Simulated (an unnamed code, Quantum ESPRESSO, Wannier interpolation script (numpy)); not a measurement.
**Berry curvature and Hall response of 1 ML V on Re(0001), fcc site, 1 substrate layers**

Aim: the intrinsic anomalous Hall and Nernst conductivities of 1 ML V on Re(0001), fcc site, 1 substrate layers, and how far they are converged.

Calculated with the unnamed code; PBE, plane waves, spinors with spin–orbit coupling; Wannier interpolation.

## (1) Set-up

The cell holds 2 atoms: 1 Re and 1 V. Cell: a = 2.761 Å, b = 2.761 Å, c = 16.205 Å, α = 90.0°, β = 90.0°, γ = 120.0°. pseudomorphic film on a typed substrate lattice, hard-sphere layer spacings, unrelaxed, 14 A of vacuum. Vacuum lies along c.

 

## (2) SCF on spinors

Anomalous and spin Hall currents need spin–orbit coupling here, so the states are spinors from the start. The run fixes the density and the energy scale for the windows of the Wannier step. With the coupling on, the direction of the moments lowers the symmetry and decides which components may be finite. A path through the zone is solved too, as a test for the model.

Starting order: parallel moments, majority spin along (0.00, 0.00, 1.00).

input.yaml

```yaml
crystal:
  lattice:
    - [2.7608, 0.0, 0.0]
    - [-1.3804, 2.390923, 0.0]
    - [0.0, 0.0, 16.204519]
  atoms:
    - { symbol: Re, position: [0.0, 0.0, 0.431978], spin: 1.0, spin_axis: [0.0, 0.0, 1.0] }
    - { symbol: V, position: [0.666667, 0.333333, 0.568022], spin: 1.5, spin_axis: [0.0, 0.0, 1.0] }
kpoints:
  mp_grid: { grid: [9, 9, 1] }
  band_path:
    path:
      - [0.0, 0.0, 0.0]
      - [0.4999999949, 6.8e-09, 0.0]
      - [0.3333333299, 0.3333333436, 0.0]
      - [0.0, 0.0, 0.0]
    npoints: 15
scf:
  occupations: { method: fermi_dirac, width: 0.05 }
  n_extra_bands: 26
  max_iter: 120
hamiltonian:
  xc: pbe
  pseudopotentials: { kind: nc_fr }
magnetization:
  noncollinear: true
  spin_orbit: true
basis:
  ecutwfc: 910.0
output:
  write_bands: true
  eigenvalues: true
checkpoint:
  write: ck
```

Run with:

```bash
> dft run input.yaml --threads 2 --pin off --max-ram 6144MiB --backend cpu --events-out ev --progress --plain --runs-dir out
```

Numbers of over 12 decimals in the logs are rounded to 6 here.

Log:

```text
Warning: the atoms were moved onto the symmetric positions of the space group found under crystal.symmetry.tolerance 1.0e-5 (fractional; no operation is sought that the atoms, as they stand in a round, miss by more than twice it, and no atom is moved by as much as it), and the run uses the moved positions. Before a round's move an operation carried an atom to 1.38e-6 Å from where it should land, the largest such dist [...]
Warning: basis.ecutwfc = 910 eV is below the records' recommended 1142.878222 eV, and the density's cutoff is lower with it unless basis.ecutrho_ratio is high enough to keep the records' density cutoff: compare with a run at a higher cutoff
scf.n_extra_bands = 26 over 28 filled bands (N_el = 28.0): the run solves 54 bands
Engine: dft, aarch64-unknown-linux-gnu
Pseudopotentials: kind: nc_fr
Pseudopotential: Re, nc_fr, valence charge 15, recommended cutoff 979.609905 eV (normal), Re.nc_fr.paw (PseudoDojo's, or run here from an input of PseudoDojo's: the run reads no file of this project's for it)
Pseudopotential: V, nc_fr, valence charge 13, recommended cutoff 1142.878222 eV (normal), V.nc_fr.paw (PseudoDojo's, or run here from an input of PseudoDojo's: the run reads no file of this project's for it)
Functional definition: PBE
  parameter kappa = 0.804
  parameter beta = 0.066725
  exchange = pbe_x(kappa = kappa, mu = beta*pi^2/3)
  correlation = pbe_c(beta = beta)
Crystal: 2 atoms, lattice volume = 106.964 Å³
Basis set: ecut = 910 eV, 6643 PW (Γ)
Bands: 54, of which v1, the nominal top of the filled ones, is band 28 counted from 1 (27 counted from 0)
Symmetry: 3 space group operations + 3 with time reversal
Magnetic group: BNS 156.51 (UNI 1281), of the structure as read, at distance tolerance 4.7e-5 Å
k-points: 19 of 81 (time reversal used)
Projection manifold: j_resolved (fully-relativistic pseudo-atomic orbitals)
Non-local potential: Re, projectors of the file, l = 0: 2, l = 1: 4, l = 2: 4, l = 3: 4
Non-local potential: V, projectors of the file, l = 0: 2, l = 1: 4, l = 2: 4
Initial density: superposition of atomic densities (neutral atoms: chi_scale 0, normalization atom)
Starting moments: Σ|m| = 2.5 μB on 2 of 2 sites
Initial wavefunctions: pseudopotential atomic-orbital guess
Functional: x = pbe(κ = 0.804, μ = 0.219515), c = pbe(β = 0.066725)
SCF iter   1: F=—  HF=-4373.303481 eV  |F-HF|=—  |Δ(HF+E_count)|=         —  Δρ=4.64e-2  dr2=9.62e0  dr2_m=5.27e-1  ethr=3.10e-3  |M|=1.64e0 ∫|m|=1.65e0 μB  |m|>n=1.2e-1 m-floor=1.2e-1 τ_xc=0.0e0 mc-row=1.2e-1  β_m=0.30  ⟨swp⟩=12.3  Hψ=8270  notcnv=0  defer=226
preconditioner: auto → none  [metal: Δε(μ)=0.008 eV  Ē_g=9.312 eV  σ=0.050 eV  W_gap=0.04  n_scr=10 (ndim 8)  ℏωp=12.4 eV  f_vac=0.590  D(μ)=3.16/eV (n_scr^D=10)  sad-step TF]
SCF iter   2: F=—  HF=-4372.792373 eV  |F-HF|=—  |Δ(HF+E_count)|=   5.11e-1  Δρ=3.51e-2  dr2=4.60e0  dr2_m=3.02e-1  ethr=3.10e-3  |M|=1.63e0 ∫|m|=1.63e0 μB  |m|>n=3.2e-2 m-floor=3.3e-2 τ_xc=1.7e-3 mc-row=3.3e-2 uncertified=18  β_m=0.30  ⟨swp⟩=2.9  Hψ=1456  notcnv=0  defer=279
SCF iter   3: F=—  HF=-4373.729594 eV  |F-HF|=—  |Δ(HF+E_count)|=   9.37e-1  Δρ=8.49e-2  dr2=6.29e1  dr2_m=1.59e-1  ethr=3.10e-3  |M|=1.46e0 ∫|m|=1.47e0 μB  |m|>n=3.0e-2 m-floor=3.1e-2 τ_xc=3.0e-3 mc-row=3.1e-2 uncertified=30  β_m=0.30  ⟨swp⟩=6.3  Hψ=2697  notcnv=0  defer=277
SCF iter   4: F=—  HF=-4372.148291 eV  |F-HF|=—  |Δ(HF+E_count)|=    1.58e0  Δρ=2.55e-2  dr2=5.11e0  dr2_m=7.89e-2  ethr=3.10e-3  |M|=1.66e0 ∫|m|=1.67e0 μB  |m|>n=3.8e-4 m-floor=3.8e-4 τ_xc=5.4e-3 mc-row=3.8e-4 uncertified=887  β_m=0.30  ⟨swp⟩=3.8  Hψ=1695  notcnv=0  defer=291
SCF iter   5: F=—  HF=-4372.006449 eV  |F-HF|=—  |Δ(HF+E_count)|=   1.42e-1  Δρ=1.42e-2  dr2=1.03e-1  dr2_m=4.93e-2  ethr=3.10e-3  |M|=1.62e0 ∫|m|=1.63e0 μB  |m|>n=3.2e-3 m-floor=3.3e-3 τ_xc=5.9e-3 mc-row=3.3e-3 uncertified=428  β_m=0.30  ⟨swp⟩=1.9  Hψ=1359  notcnv=0  defer=285
SCF iter   6: F=—  HF=-4372.015611 eV  |F-HF|=—  |Δ(HF+E_count)|=   9.16e-3  Δρ=1.05e-2  dr2=9.68e-2  dr2_m=2.72e-2  ethr=3.66e-4  |M|=1.65e0 ∫|m|=1.65e0 μB  |m|>n=3.1e-4 m-floor=3.3e-4 τ_xc=7.2e-3 mc-row=3.3e-4 uncertified=18125  β_m=0.30  ⟨swp⟩=4.2  Hψ=1786  notcnv=0  defer=285
SCF iter   7: F=—  HF=-4372.020191 eV  |F-HF|=—  |Δ(HF+E_count)|=   4.58e-3  Δρ=8.17e-3  dr2=2.30e-2  dr2_m=1.64e-2  ethr=3.46e-4  |M|=1.67e0 ∫|m|=1.68e0 μB  |m|>n=5.7e-3 m-floor=9.4e-3 τ_xc=8.3e-3 mc-row=9.4e-3 uncertified=8335  β_m=0.30  ⟨swp⟩=2.2  Hψ=961  notcnv=0  defer=285
SCF iter   8: F=—  HF=-4372.026667 eV  |F-HF|=—  |Δ(HF+E_count)|=   6.48e-3  Δρ=6.45e-3  dr2=3.97e-3  dr2_m=1.02e-2  ethr=8.22e-5  |M|=1.69e0 ∫|m|=1.70e0 μB  |m|>n=4.0e-3 m-floor=5.5e-3 τ_xc=9.3e-3 mc-row=5.5e-3 uncertified=7590  β_m=0.30  ⟨swp⟩=1.7  Hψ=838  notcnv=0  defer=285
SCF iter   9: F=—  HF=-4372.031256 eV  |F-HF|=—  |Δ(HF+E_count)|=   4.59e-3  Δρ=5.24e-3  dr2=5.24e-5  dr2_m=6.76e-3  ethr=1.42e-5  |M|=1.71e0 ∫|m|=1.72e0 μB  |m|>n=3.8e-3 m-floor=4.6e-3 τ_xc=1.0e-2 mc-row=4.6e-3 uncertified=12891  β_m=0.30  ⟨swp⟩=2.4  Hψ=1049  notcnv=0  defer=285
SCF iter  10: F=—  HF=-4372.034806 eV  |F-HF|=—  |Δ(HF+E_count)|=   3.55e-3  Δρ=4.41e-3  dr2=7.25e-5  dr2_m=4.79e-3  ethr=1.87e-7  |M|=1.73e0 ∫|m|=1.74e0 μB  |m|>n=4.0e-3 m-floor=4.9e-3 τ_xc=1.1e-2 mc-row=4.9e-3 uncertified=11012  β_m=0.30  ⟨swp⟩=3.5  Hψ=2126  notcnv=0  defer=285
[...]
spin-set hold released at iteration 10 (site moments contracting): the magnetisation degrees of freedom join the quasi-Newton model from the next iteration; the mixer history was flushed
[...]
SCF iter  16: F=—  HF=-4372.046452 eV  |F-HF|=—  |Δ(HF+E_count)|=   1.77e-5  Δρ=4.50e-4  dr2=3.75e-5  dr2_m=5.21e-5  ethr=9.14e-8  |M|=1.94e0 ∫|m|=1.97e0 μB  |m|>n=3.5e-3 m-floor=3.5e-3 τ_xc=1.7e-2 mc-row=3.5e-3 uncertified=3763  β_m=0.41  ⟨swp⟩=3.0  Hψ=1475  notcnv=0  defer=284
SCF iter  17: F=—  HF=-4372.046505 eV  |F-HF|=—  |Δ(HF+E_count)|=   5.36e-5  Δρ=3.05e-4  dr2=4.16e-5  dr2_m=2.39e-5  ethr=9.14e-8  |M|=1.94e0 ∫|m|=1.97e0 μB  |m|>n=3.6e-3 m-floor=3.6e-3 τ_xc=1.6e-2 mc-row=3.6e-3 uncertified=1810  β_m=0.44  ⟨swp⟩=3.9  Hψ=1705  notcnv=0  defer=284
SCF iter  18: F=—  HF=-4372.046536 eV  |F-HF|=—  |Δ(HF+E_count)|=   3.02e-5  Δρ=1.88e-4  dr2=2.59e-6  dr2_m=9.01e-6  ethr=9.14e-8  |M|=1.94e0 ∫|m|=1.97e0 μB  |m|>n=3.6e-3 m-floor=3.6e-3 τ_xc=1.6e-2 mc-row=3.6e-3 uncertified=622  β_m=0.51  ⟨swp⟩=3.5  Hψ=1509  notcnv=0  defer=284
SCF iter  19: F=—  HF=-4372.046554 eV  |F-HF|=—  |Δ(HF+E_count)|=   1.87e-5  Δρ=6.14e-5  dr2=2.57e-6  dr2_m=1.00e-6  ethr=9.25e-9  |M|=1.95e0 ∫|m|=1.97e0 μB  |m|>n=3.6e-3 m-floor=3.6e-3 τ_xc=1.5e-2 mc-row=3.6e-3 uncertified=431  β_m=0.64  ⟨swp⟩=4.4  Hψ=1939  notcnv=0  defer=284
SCF iter  20: F=—  HF=-4372.046556 eV  |F-HF|=—  |Δ(HF+E_count)|=   1.81e-6  Δρ=2.89e-5  dr2=4.84e-7  dr2_m=2.31e-7  ethr=9.16e-9  |M|=1.95e0 ∫|m|=1.97e0 μB  |m|>n=3.6e-3 m-floor=3.6e-3 τ_xc=1.5e-2 mc-row=3.6e-3 uncertified=449  β_m=0.66  ⟨swp⟩=3.4  Hψ=1420  notcnv=0  defer=284
SCF iter  21: F=—  HF=-4372.046557 eV  |F-HF|=—  |Δ(HF+E_count)|=   4.57e-7  Δρ=1.66e-5  dr2=2.78e-6  dr2_m=7.84e-8  ethr=1.73e-9  |M|=1.95e0 ∫|m|=1.97e0 μB  |m|>n=3.6e-3 m-floor=3.6e-3 τ_xc=1.5e-2 mc-row=3.6e-3 uncertified=430  β_m=0.53  ⟨swp⟩=3.8  Hψ=1602  notcnv=0  defer=284  recentre
SCF iter  22: F=—  HF=-4372.046557 eV  |F-HF|=—  |Δ(HF+E_count)|=   6.25e-7  Δρ=6.27e-5  dr2=2.15e-5  dr2_m=1.32e-7  ethr=1.73e-9  |M|=1.95e0 ∫|m|=1.97e0 μB  |m|>n=3.6e-3 m-floor=3.6e-3 τ_xc=1.5e-2 mc-row=3.6e-3 uncertified=414  β_m=0.31  ⟨swp⟩=2.4  Hψ=1095  notcnv=0  defer=284
SCF iter  23: F=—  HF=-4372.046557 eV  |F-HF|=—  |Δ(HF+E_count)|=   5.49e-7  Δρ=1.37e-5  dr2=9.97e-7  dr2_m=3.15e-8  ethr=1.73e-9  |M|=1.95e0 ∫|m|=1.97e0 μB  |m|>n=3.6e-3 m-floor=3.6e-3 τ_xc=1.5e-2 mc-row=3.6e-3 uncertified=439  β_m=0.58  ⟨swp⟩=2.9  Hψ=1155  notcnv=0  defer=284
SCF iter  24: F=—  HF=-4372.046557 eV  |F-HF|=—  |Δ(HF+E_count)|=   3.22e-9  Δρ=4.34e-6  dr2=2.66e-8  dr2_m=5.44e-9  ethr=3.57e-10  |M|=1.95e0 ∫|m|=1.97e0 μB  |m|>n=3.6e-3 m-floor=3.7e-3 τ_xc=1.5e-2 mc-row=3.7e-3 uncertified=431  β_m=0.79  ⟨swp⟩=18.1  Hψ=7178  notcnv=0
SCF iter  25: F=-4372.046557 eV  HF=-4372.046557 eV  |F-HF|=1.84e-9  |Δ(HF+E_count)|=   7.38e-9  Δρ=1.57e-6  dr2=2.61e-9  dr2_m=6.72e-10  ethr=9.48e-11  |M|=1.95e0 ∫|m|=1.97e0 μB  |m|>n=3.6e-3 m-floor=3.7e-3 τ_xc=1.5e-2 mc-row=3.7e-3 uncertified=446  ⟨swp⟩=5.4  Hψ=2780  notcnv=0
SCF 1 converged in 25 iterations: F = -4372.046557 eV  dr2 = 2.61e-9
NSCF: frozen V_eff on 46 k-points
SCF converged after 25 iterations
Magnetization: |M| = 1.9477 μB,  M = (+0.0000, +0.0000, +1.9477) μB
Absolute magnetization: 1.9729 μB (∫|m|)
  site 0: m = (+0.0000, +0.0000, +0.0481) μB, |m| = 0.0481 μB  (R = 1.12 Å)
  site 1: m = (+0.0000, +0.0000, +1.4715) μB, |m| = 1.4715 μB  (R = 1.12 Å)
Free energy (F): -4372.046557 eV
Harris-Foulkes:  -4372.046557 eV  (|F-HF|=1.84e-9)
Internal energy: -4372.023318 eV  (E = F + TS)
E sigma→0 (E₀):  -4372.034937 eV
Entropy (-TS):   -0.023239 eV (-11.619 meV/atom)
Fermi energy:    2.171301 eV
--- Per-component energies (eV) ---
  E_band       = -734.264075
  E_kinetic    = 1475.255017
  E_local      = -18859.397405  (includes V_loc(G=0)·N_el)
  E_nonlocal   = 115.446836
  E_hartree    = 8595.096433
  E_xc         = -780.473278
  E_vxc        = -655.766025  (∫ρ·V_xc dr)
  E_ewald      = 5082.049081
  E_smearing   = -0.023239  (= −TS)
  E_closure    = 0.000000  (closes the sum)
  Σ components = -4372.046557   (vs F -4372.046557, Δ=0.00e0)
--- Band table (eV; the first three rows and the last of 19) ---
  k-point 0: bands = [... 24 lower, 1.1568, 1.3946, 1.5257, 1.6782, 1.7147, 2.3278, 2.4674, 2.8874, ... 22 higher]
  k-point 1: bands = [... 24 lower, 1.1693, 1.4498, 1.6767, 1.7159, 1.8803, 1.9758, 2.0307, 2.6502, ... 22 higher]
  k-point 2: bands = [... 24 lower, 0.7832, 1.3859, 1.6258, 2.1048, 2.2006, 2.5699, 2.6543, 2.7640, ... 22 higher]
  k-point 18: bands = [... 24 lower, 0.5532, 0.9302, 1.1323, 1.1964, 2.6298, 2.6724, 3.0982, 3.6314, ... 22 higher]
```

Wall time 2 min (2 threads of Arm Neoverse V2, shared host); peak memory 1.1 GiB; 4 min of CPU time.

Reading the cycles: dr2 is the Hartree energy of the density residual (eV), the measure of convergence; HF is the Harris–Foulkes estimate of the energy, which meets the free energy F at convergence.

Read from the output:

| Item | Value |
| --- | --- |
| Fermi energy | 2.171 eV |
| magnetization | 1.948 μB |

Spin moment about the atom, smooth weight 0.5 Å wide by atom:

```tsv
atom	x (μB)	y (μB)	z (μB)	size
Re1	0.00	0.00	0.05	0.05
V2	0.00	0.00	1.40	1.40
```

The run ends ferromagnetic; some typed moments changed sign, turned or fell under 0.15 μB.

The cutoff lies under the one recommended for these potentials, to save time; total energies need not be converged at it.

## (3) Overlaps and projections

Hall sums need up to millions of k-points, far too many to solve directly. Wannier functions carry the Hamiltonian from a coarse mesh to any point. States in the frozen window are kept exactly on the mesh, and the wide outer window gives the s and p orbitals states to project on.

Trial orbitals: Re 6s, Re 6p, Re 5d, V 4s, V 4p and V 3d (36 spinor functions). The windows are counted from the Fermi energy of the run before: outer to 38.0 eV above it, frozen to 3.0 eV.

input.yaml, the sections that differ from step 2:

```yaml
kpoints:
  mp_grid: { grid: [9, 9, 1] }
checkpoint:
  read: ck
  post_process_only: true
output:
  wannier:
    kmesh: [6, 6, 1]
    projections:
      - { species: Re, l: s, shell: 6 }
      - { species: Re, l: p, shell: 6 }
      - { species: Re, l: d, shell: 5 }
      - { species: V, l: s, shell: 4 }
      - { species: V, l: p, shell: 4 }
      - { species: V, l: d, shell: 3 }
    seedname: w
    disentanglement: { window: [-5.53, 40.17], frozen_window: [-5.53, 5.17] }
# crystal, scf, hamiltonian, magnetization, basis: as in step 2
```

Log:

```text
[...]
Re: the file doesn't list 6p, so it is added from the neutral free atom
V: the file doesn't list 4p, so it is added from the neutral free atom
[...]
Crystal: 2 atoms, lattice volume = 106.964 Å³
Basis set: ecut = 910 eV, 6643 PW (Γ)
Bands: 54, of which v1, the nominal top of the filled ones, is band 28 counted from 1 (27 counted from 0)
Symmetry: 3 space group operations + 3 with time reversal
[...]
k-points: 19 of 81 (time reversal used)
Projection manifold: j_resolved (fully-relativistic pseudo-atomic orbitals)
[...]
Stability of the state it starts from, as read at its close in the noncollinear treatment: not read negative (Ritz values of 1 − χ₀K, real part plus size of imaginary part, from 0.32 to 0.38, by its mixing steps under the symmetry group of the SCF that read it)
Starting moments: Σ|m| = 2.5 μB on 2 of 2 sites; this step starts from the density that it was given
[...]
NSCF: frozen V_eff on 19 k-points
SCF 1: post-processed at a frozen density
[...]
WARN: eigensolver did not converge (k=7): 1 band(s) unlocked after 2 eigensolves, warm-restarted (20 sweeps on the last) at ethr=3.11e-12 eV (storage-precision floor; scheduled 1.00e-12 eV) (lowest unlocked band 53, counted from 0; max residual 4.75e-5 eV among the unlocked bands, 4.75e-5 eV over every band; other slots of this pass that fall short are told together in one closing line; warning suppressed until the next SCF loop or pass starts)
WARN: eigensolver did not converge in 2 slots of this pass, the one above among them; of largest residual over every band (k=7): 1 band(s) unlocked (lowest unlocked band 53, counted from 0; max residual 4.75e-5 eV among the unlocked bands, 4.75e-5 eV over every band); of lowest unlocked band (k=7): band 53
the Wannier pass solved 12 of the 36 points of its mesh, and has the states at the others by symmetry: states obtained by the crystal's operations at points that were solved too leave a residual of 2.79e-13 eV (read by the count's bands and the next), within 1.11e-5 eV
[...]
post-processed at a frozen density (a non-self-consistent diagonalisation pass)
Frozen density: held to its close (this run's Kohn–Sham map moves it by 1.014 times the closing residual that it is held to, a close tighter than 2.5e-8 e/Å³ being held as that figure; up to 4 times is held)
Magnetization: |M| = 1.9477 μB,  M = (+0.0000, +0.0000, +1.9477) μB
Absolute magnetization: 1.9729 μB (∫|m|)
  site 0: m = (+0.0000, -0.0000, +0.0481) μB, |m| = 0.0481 μB  (R = 1.12 Å)
  site 1: m = (+0.0000, -0.0000, +1.4715) μB, |m| = 1.4715 μB  (R = 1.12 Å)
Free energy (F): -4372.046557 eV
[...]
Internal energy: -4372.023318 eV  (E = F + TS)
E sigma→0 (E₀):  -4372.034937 eV
Entropy (-TS):   -0.023239 eV (-11.619 meV/atom)
Fermi energy:    2.171301 eV
[...]
--- Band table (eV; the first three rows and the last of 19) ---
  k-point 0: bands = [... 24 lower, 1.1568, 1.3946, 1.5257, 1.6782, 1.7147, 2.3278, 2.4674, 2.8874, ... 22 higher]
  k-point 1: bands = [... 24 lower, 1.1693, 1.4498, 1.6767, 1.7159, 1.8803, 1.9758, 2.0307, 2.6502, ... 22 higher]
  k-point 2: bands = [... 24 lower, 0.7832, 1.3859, 1.6258, 2.1048, 2.2006, 2.5699, 2.6543, 2.7640, ... 22 higher]
  k-point 18: bands = [... 24 lower, 0.5532, 0.9302, 1.1323, 1.1964, 2.6298, 2.6724, 3.0982, 3.6314, ... 22 higher]
```

It took 7.5 min on 2 threads; peak memory 2.5 GiB; 15 min of CPU time.

The run warns that some states missed the solver's threshold; the test on the path below shows whether that reached the model.

The run wrote the overlaps, projections and energies for the next step.

[end of part 1 of 2]

[Logs and program files are shortened in this print: banners, set-up blocks, solver, clock and traceback lines can be left out without a mark of their own.]

[Logs are printed without paths, hosts, clocks, repeated set-up lines and the standing remarks that a program may print on its own settings, such as how far it seeks lower states.]

[Hosts, paths, dates, database ids (printed as entryN), source tags and the programs' standing remarks are cut or masked in the printed files.]

[Where a cell is said to come from a database of computed structures, the database is the Materials Project.]

[Lattice constants of own cells that a recipe calls measured were typed without a cited source.]

[This study's Quantum ESPRESSO runs used version 7.5.]
